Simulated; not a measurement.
# Rock-salt BaO, displaced supercell (64 atoms) in motion, part 2 of 3

Aim: follow rock-salt BaO, displaced supercell (64 atoms) for a short time with forces from DFT, then look at structure and electrons in the last frame.

Kohn-Sham DFT, PBE, PAW (set soft_2), plane waves.

The cell: 32 Ba and 32 O. The Brillouin zone is sampled at Γ only, in a cell whose shortest periodic width is 11 Å. No spin–orbit coupling is included.

So far. Step 2 (Single point at the start): The r.m.s. force component of 0.51 eV/Å and the pressure of 3.2 GPa set the starting point.

## (3) Dynamics at 300 K

A Nosé–Hoover thermostat steers the temperature while disturbing the dynamics little. The time step is 1.0 fs.

Input file input.yaml:

```yaml
crystal:
  lattice:
    - [11.078, 0.0, 0.0]
    - [0.0, 11.078, 0.0]
    - [0.0, 0.0, 11.078]
  atoms:
    [... the 64 atom lines of step 2 ...]
kpoints:
  mp_grid: { grid: [1, 1, 1] }
hamiltonian:
  xc: pbe
scf:
  occupations: { method: fermi_dirac, width: 0.025 }
output:
  forces: true
  stress: true
md:
  timestep: 1.0
  n_steps: 280
  ensemble: nvt_nose_hoover
  temperature: 300
  initial_velocities: maxwell_boltzmann
  seed: 8487
```

Launch:

```console
> dft run input.yaml --threads 4 --pin off --max-ram 8192MiB --backend cpu --events-out ev --progress --plain --runs-dir out
```

Numbers of over 12 decimals in the logs are rounded to 6 here.

The log of the run:

```text
Warning: md: disabling space-group detection — thermal motion breaks the input geometry's symmetry, so no spatial operation reduces the k-mesh or symmetrises the density; time reversal is kept, so that k and −k are solved as one point where they differ and the mesh holds both, and exact exchange and, on two spinor components, a DFT+U term hold to it where the run has them: [...]
Warning: output.stress: scf.convergence.dr2_threshold = 6.4e-8 eV (the default of an md: trajectory) is looser than the 6.4e-9 eV advised for a printed stress (1e-10 eV for each atom of the cell: 64). What an SCF threshold leaves in a stress goes as its square root, and in the free energy as the threshold itself, and one threshold admits the most on a small cell: [...]
[...]
Crystal: 64 atoms, lattice volume = 1359.515 Å³
Basis set: ecut = 420 eV, 26745 PW (Γ), exchange–correlation on 150×150×150 points (8 copies of the dense FFT grid, shifted against one another)
Bands: 320, of which v1, the nominal top of the filled ones, is band 256 counted from 1 (255 counted from 0)
Symmetry: 1 space group operations
k-points: 1
[...]
SCF iter   1: F=—  HF=-208617.839141 eV  |F-HF|=—  |Δ(HF+E_count)|=         —  Δρ=4.05e-3  dr2=2.86e-1  ethr=1.77e-3  ⟨swp⟩=8.0  Hψ=1658  notcnv=0  defer=22
[...]
SCF iter  10: F=-208617.783100 eV  HF=-208617.783100 eV  |F-HF|=2.43e-8  |Δ(HF+E_count)|=   1.65e-8  Δρ=1.81e-6  dr2=3.88e-8  ethr=1.25e-11  ⟨swp⟩=4.0  Hψ=1090  notcnv=0
SCF 1 converged in 10 iterations: F = -208617.783100 eV  dr2 = 3.88e-8
[...]
md step     0: t =     0.00 fs  T =   300.0 K  F+E_penalty+E_count = -208617.78310001 eV  E_kin = 2.443014 eV  conserved = -208615.34008603 eV  P_inst = 3.4188 GPa  (10 SCF iters)
[... from here on, the SCF cycles and remarks between the steps are left out ...]
md step     1: t =     1.00 fs  T =   303.0 K  F+E_penalty+E_count = -208617.80753694 eV  E_kin = 2.467418 eV  conserved = -208615.34011837 eV  P_inst = 3.4145 GPa  (7 SCF iters)
md step     2: t =     2.00 fs  T =   306.7 K  F+E_penalty+E_count = -208617.83789834 eV  E_kin = 2.497736 eV  conserved = -208615.34015590 eV  P_inst = 3.4099 GPa  (7 SCF iters)
md step     3: t =     3.00 fs  T =   311.1 K  F+E_penalty+E_count = -208617.87356021 eV  E_kin = 2.533337 eV  conserved = -208615.34019966 eV  P_inst = 3.4051 GPa  (7 SCF iters)
md step     4: t =     4.00 fs  T =   316.0 K  F+E_penalty+E_count = -208617.91381359 eV  E_kin = 2.573504 eV  conserved = -208615.34024928 eV  P_inst = 3.4001 GPa  (7 SCF iters)
md step     5: t =     5.00 fs  T =   321.4 K  F+E_penalty+E_count = -208617.95787855 eV  E_kin = 2.617451 eV  conserved = -208615.34030199 eV  P_inst = 3.3952 GPa  (3 SCF iters)
md step     6: t =     6.00 fs  T =   327.2 K  F+E_penalty+E_count = -208618.00491981 eV  E_kin = 2.664334 eV  conserved = -208615.34035668 eV  P_inst = 3.3903 GPa  (4 SCF iters)
md step     7: t =     7.00 fs  T =   333.2 K  F+E_penalty+E_count = -208618.05406360 eV  E_kin = 2.713267 eV  conserved = -208615.34041300 eV  P_inst = 3.3855 GPa  (2 SCF iters)
md step     8: t =     8.00 fs  T =   339.3 K  F+E_penalty+E_count = -208618.10441547 eV  E_kin = 2.763343 eV  conserved = -208615.34046977 eV  P_inst = 3.3810 GPa  (4 SCF iters)
md step     9: t =     9.00 fs  T =   345.5 K  F+E_penalty+E_count = -208618.15507811 eV  E_kin = 2.813655 eV  conserved = -208615.34052543 eV  P_inst = 3.3769 GPa  (2 SCF iters)
md step    10: t =    10.00 fs  T =   351.6 K  F+E_penalty+E_count = -208618.20516947 eV  E_kin = 2.863305 eV  conserved = -208615.34057934 eV  P_inst = 3.3730 GPa  (8 SCF iters)
md step    11: t =    11.00 fs  T =   357.5 K  F+E_penalty+E_count = -208618.25383994 eV  E_kin = 2.911430 eV  conserved = -208615.34063039 eV  P_inst = 3.3698 GPa  (3 SCF iters)
md step    12: t =    12.00 fs  T =   363.1 K  F+E_penalty+E_count = -208618.30028858 eV  E_kin = 2.957217 eV  conserved = -208615.34067746 eV  P_inst = 3.3671 GPa  (3 SCF iters)
md step    13: t =    13.00 fs  T =   368.4 K  F+E_penalty+E_count = -208618.34377804 eV  E_kin = 2.999913 eV  conserved = -208615.34072016 eV  P_inst = 3.3649 GPa  (2 SCF iters)
md step    14: t =    14.00 fs  T =   373.2 K  F+E_penalty+E_count = -208618.38364753 eV  E_kin = 3.038845 eV  conserved = -208615.34075784 eV  P_inst = 3.3634 GPa  (2 SCF iters)
md step    15: t =    15.00 fs  T =   377.4 K  F+E_penalty+E_count = -208618.41932390 eV  E_kin = 3.073430 eV  conserved = -208615.34078945 eV  P_inst = 3.3625 GPa  (3 SCF iters)
md step    16: t =    16.00 fs  T =   381.1 K  F+E_penalty+E_count = -208618.45033052 eV  E_kin = 3.103179 eV  conserved = -208615.34081369 eV  P_inst = 3.3623 GPa  (2 SCF iters)
md step    17: t =    17.00 fs  T =   384.1 K  F+E_penalty+E_count = -208618.47629370 eV  E_kin = 3.127712 eV  conserved = -208615.34083066 eV  P_inst = 3.3628 GPa  (3 SCF iters)
md step    18: t =    18.00 fs  T =   386.4 K  F+E_penalty+E_count = -208618.49694679 eV  E_kin = 3.146752 eV  conserved = -208615.34084117 eV  P_inst = 3.3638 GPa  (2 SCF iters)
md step    19: t =    19.00 fs  T =   388.1 K  F+E_penalty+E_count = -208618.51213181 eV  E_kin = 3.160138 eV  conserved = -208615.34084544 eV  P_inst = 3.3655 GPa  (3 SCF iters)
md step    20: t =    20.00 fs  T =   389.0 K  F+E_penalty+E_count = -208618.52179895 eV  E_kin = 3.167818 eV  conserved = -208615.34084340 eV  P_inst = 3.3677 GPa  (9 SCF iters)
md step    21: t =    21.00 fs  T =   389.3 K  F+E_penalty+E_count = -208618.52600373 eV  E_kin = 3.169847 eV  conserved = -208615.34083483 eV  P_inst = 3.3704 GPa  (3 SCF iters)
md step    22: t =    22.00 fs  T =   388.8 K  F+E_penalty+E_count = -208618.52490252 eV  E_kin = 3.166383 eV  conserved = -208615.34082048 eV  P_inst = 3.3736 GPa  (2 SCF iters)
md step    23: t =    23.00 fs  T =   387.8 K  F+E_penalty+E_count = -208618.51874611 eV  E_kin = 3.157681 eV  conserved = -208615.34080135 eV  P_inst = 3.3772 GPa  (3 SCF iters)
[...]
md step   273: t =   273.00 fs  T =   314.1 K  F+E_penalty+E_count = -208619.40155553 eV  E_kin = 2.557471 eV  conserved = -208615.34084587 eV  P_inst = 3.1303 GPa  (3 SCF iters)
md step   274: t =   274.00 fs  T =   311.3 K  F+E_penalty+E_count = -208619.38402810 eV  E_kin = 2.535415 eV  conserved = -208615.34083700 eV  P_inst = 3.1288 GPa  (2 SCF iters)
md step   275: t =   275.00 fs  T =   308.4 K  F+E_penalty+E_count = -208619.36439906 eV  E_kin = 2.511289 eV  conserved = -208615.34082648 eV  P_inst = 3.1278 GPa  (3 SCF iters)
md step   276: t =   276.00 fs  T =   305.2 K  F+E_penalty+E_count = -208619.34286571 eV  E_kin = 2.485300 eV  conserved = -208615.34081279 eV  P_inst = 3.1275 GPa  (2 SCF iters)
md step   277: t =   277.00 fs  T =   301.8 K  F+E_penalty+E_count = -208619.31964863 eV  E_kin = 2.457677 eV  conserved = -208615.34079730 eV  P_inst = 3.1277 GPa  (2 SCF iters)
md step   278: t =   278.00 fs  T =   298.2 K  F+E_penalty+E_count = -208619.29498880 eV  E_kin = 2.428668 eV  conserved = -208615.34078097 eV  P_inst = 3.1284 GPa  (2 SCF iters)
md step   279: t =   279.00 fs  T =   294.5 K  F+E_penalty+E_count = -208619.26914455 eV  E_kin = 2.398538 eV  conserved = -208615.34076453 eV  P_inst = 3.1297 GPa  (2 SCF iters)
md step   280: t =   280.00 fs  T =   290.7 K  F+E_penalty+E_count = -208619.24238833 eV  E_kin = 2.367567 eV  conserved = -208615.34074750 eV  P_inst = 3.1315 GPa  (7 SCF iters)
SCF converged after 7 iterations
Free energy (F): -208619.242388 eV
[...]
Internal energy: -208619.242388 eV  (E = F + TS)
E sigma→0 (E₀):  -208619.242388 eV
Fermi energy:    9.772885 eV
[...]
--- Forces (eV/Å), atoms counted from 1 ---
  atom   1  Ba    -0.18504721    -0.14991996    -0.06113716
  atom   2  O      0.19194410    -0.00623452     0.28957052
  atom   3  Ba    -0.01547032     0.17189443    -0.44886798
  atom   4  O      0.08813270    -0.23356530    -0.15495665
  atom   5  Ba     0.34763082    -0.24092010    -0.27662353
  atom   6  O      0.46621121     0.11330816     0.40897882
  atom   7  Ba    -0.15398293     0.17526286     0.07229761
  atom   8  O      0.02789153     0.07780152    -0.34710491
  atom   9  Ba     0.36192516    -0.08204549     0.30105998
  atom  10  O     -0.17050125     0.51738680    -0.44165867
  atom  11  Ba     0.76406731    -0.17084607    -0.32543077
  atom  12  O      0.04513274    -0.94789683     0.21599490
  atom  13  Ba    -0.27857359    -0.56180081     0.15972241
  atom  14  O      0.27218710     0.12469075    -0.17339952
[...]
atom  63  Ba     0.81235078    -0.46547657     0.55564438
  atom  64  O      0.20936103     0.00617592     0.20184426
  max |Σ_I F_I| component: 8.31e-6 eV/Å
--- Stress (GPa, compression-positive) ---
        3.008889       0.009671       0.131314
        0.009671       2.732771       0.072965
        0.131314       0.072965       3.085926
  P = ⅓ Tr σ = 2.9425 GPa (29.425 kbar)
--- MD trajectory: 280 steps, t = 0.0 → 280.0 fs ---
  final state: T = 290.7 K   F+E_penalty+E_count = -208619.24238833 eV   E_kin = 2.367567 eV
  conserved energy: peak-to-peak 8.485e-4 eV (1.326e-5 eV/atom) over 280.0 fs
```

Elapsed: 25 min, on 4 threads of Arm Neoverse V2, shared host; peak memory 1.6 GiB; 1.6 h of CPU time.

The program notes that the SCF threshold is loose for the stress and it switched symmetry off.

The trajectory, sampled:

```tsv
time (fs)	T (K)	potential (meV/atom)	conserved (meV/atom)
0.0	300	0.0	0.00
19.0	388	-11.4	-0.01
37.0	341	-6.3	0.00
56.0	371	-11.6	-0.01
75.0	396	-17.4	-0.01
93.0	392	-20.1	-0.01
112.0	367	-20.5	-0.01
131.0	300	-14.3	-0.01
149.0	336	-20.2	-0.01
168.0	349	-23.2	-0.01
187.0	306	-19.0	-0.01
205.0	295	-18.6	-0.01
224.0	324	-23.4	-0.01
243.0	305	-22.1	-0.01
261.0	323	-25.5	-0.01
280.0	291	-22.8	-0.01
```

Mean square displacement from the first frame to the last: Ba 0.056 Å², O 0.074 Å².

Table of mean square displacement by time lag:

```tsv
time lag (fs)	Ba (Å²)	O (Å²)
1.0	6.9e-6	5.2e-5
6.0	2.5e-4	0.00184
12.0	9.9e-4	0.00722
18.0	0.00222	0.0156
24.0	0.00392	0.0263
29.0	0.00567	0.0363
35.0	0.00814	0.0487
41.0	0.0110	0.0608
47.0	0.0142	0.0719
53.0	0.0176	0.0815
58.0	0.0207	0.0882
64.0	0.0245	0.0946
70.0	0.0284	0.0993
76.0	0.0325	0.103
82.0	0.0366	0.105
87.0	0.0399	0.106
93.0	0.0439	0.107
99.0	0.0477	0.108
105.0	0.0513	0.109
111.0	0.0547	0.109
116.0	0.0573	0.109
122.0	0.0601	0.109
128.0	0.0625	0.107
134.0	0.0646	0.105
140.0	0.0663	0.101
```

Over the second half of 280 fs the temperature averages 318 K with swings of 18 K r.m.s. The conserved energy stays within 0.013 meV/atom, peak to peak. From first frame to last O has the largest mean square displacement, 0.074 Å² at the end; the farthest move is 0.49 Å. The run spans 0.28 ps, too short for its means to be equilibrium values.

## (4) Distances and neighbours late in the run

The g(r) is a mean over the second half; what follows it is taken at the last frame.

Bonds before and after, by the cutoffs listed below:

```tsv
pair	bonds before	bonds after	mean before (Å)	mean after (Å)	spread before (Å)	spread after (Å)
Ba-O	192	192	2.776	2.779	0.137	0.160
```

Density 5.99 g/cm³, 21.24 Å³ an atom.

Mean of 14 frames. Pair distribution functions g(r), in bins of 0.2 Å:

```tsv
r (Å)	total	Ba-Ba	Ba-O	O-O
2.30	0.03	0.00	0.06	0.00
2.50	1.54	0.00	3.08	0.00
2.70	2.50	0.00	5.00	0.00
2.90	1.73	0.00	3.45	0.00
3.10	0.77	0.00	1.55	0.00
3.30	0.07	0.00	0.14	0.01
3.50	0.10	0.00	0.00	0.40
3.70	1.20	1.97	0.00	2.82
3.90	3.69	8.50	0.00	6.25
4.10	1.46	2.58	0.00	3.25
4.30	0.28	0.17	0.21	0.50
4.50	0.42	0.00	0.83	0.01
4.70	0.99	0.00	1.98	0.00
4.90	1.00	0.00	2.00	0.00
5.10	0.38	0.03	0.75	0.01
5.30	0.33	0.50	0.10	0.60
5.50	0.84	1.75	0.02	1.56
5.70	0.63	0.95	0.26	1.05
5.90	0.88	0.07	1.69	0.08
6.10	1.83	0.00	3.66	0.00
6.30	1.72	0.01	3.39	0.09
6.50	1.16	0.61	1.38	1.26
6.70	2.05	4.30	0.20	3.49
6.90	1.65	3.53	0.01	3.04
7.10	0.31	0.36	0.00	0.90
7.30	0.01	0.01	0.00	0.05
7.50	0.09	0.12	0.00	0.22
7.70	0.62	1.18	0.05	1.18
```

Bonds by pair of elements; cutoffs follow the first minimum of g(r), held within bounds set by covalent radii, and pairs that aren't listed don't count as bonded:

```tsv
pair A-B	cutoff (Å)	bonds	mean length (Å)	spread (Å)	shortest (Å)	B about A	A about B
Ba-O	3.62	192	2.78	0.16	2.45	6	6
```

How many atoms have how many bonded neighbours:

```tsv
element	mean	6
Ba	6	32
O	6	32
```

Bond angles, per cent of each kind in bins of 5°:

```tsv
angle (°)	Ba-O-Ba	O-Ba-O
70–75	0.0	0.2
75–80	1.5	0.8
80–85	10.6	11.3
85–90	29.4	29.6
90–95	28.1	26.3
95–100	8.8	10.4
100–105	1.5	1.5
105–110	0.2	0.0
110–115	0.0	0.0
115–120	0.0	0.0
120–125	0.0	0.0
125–130	0.0	0.0
130–135	0.0	0.0
135–140	0.0	0.0
140–145	0.0	0.0
145–150	0.0	0.0
150–155	0.0	0.0
155–160	0.0	0.0
160–165	1.0	0.6
165–170	4.8	5.0
170–175	9.8	8.5
175–180	4.4	5.8
```

Bond angles (no mean is given where the spread exceeds 20°):

```tsv
angle	count	mean (°)	spread (°)
Ba-O-Ba	480	-	-
O-Ba-O	480	-	-
```

For some of the pairs, g(r) has its first main peak near 3.92 Å (Ba-Ba), 2.73 Å (Ba-O) and 3.92 Å (O-O). Counting bonds as in the table, all Ba atoms have 6 and all O atoms have 6 bonded neighbours.

[end of part 2 of 3]

[Logs are printed without paths, hosts, clocks, repeated set-up lines and the standing remarks that a program may print on its own settings, such as how far it seeks lower states.]

[Hosts, paths, dates, database ids (printed as entryN), source tags and the programs' standing remarks are cut or masked in the printed files.]
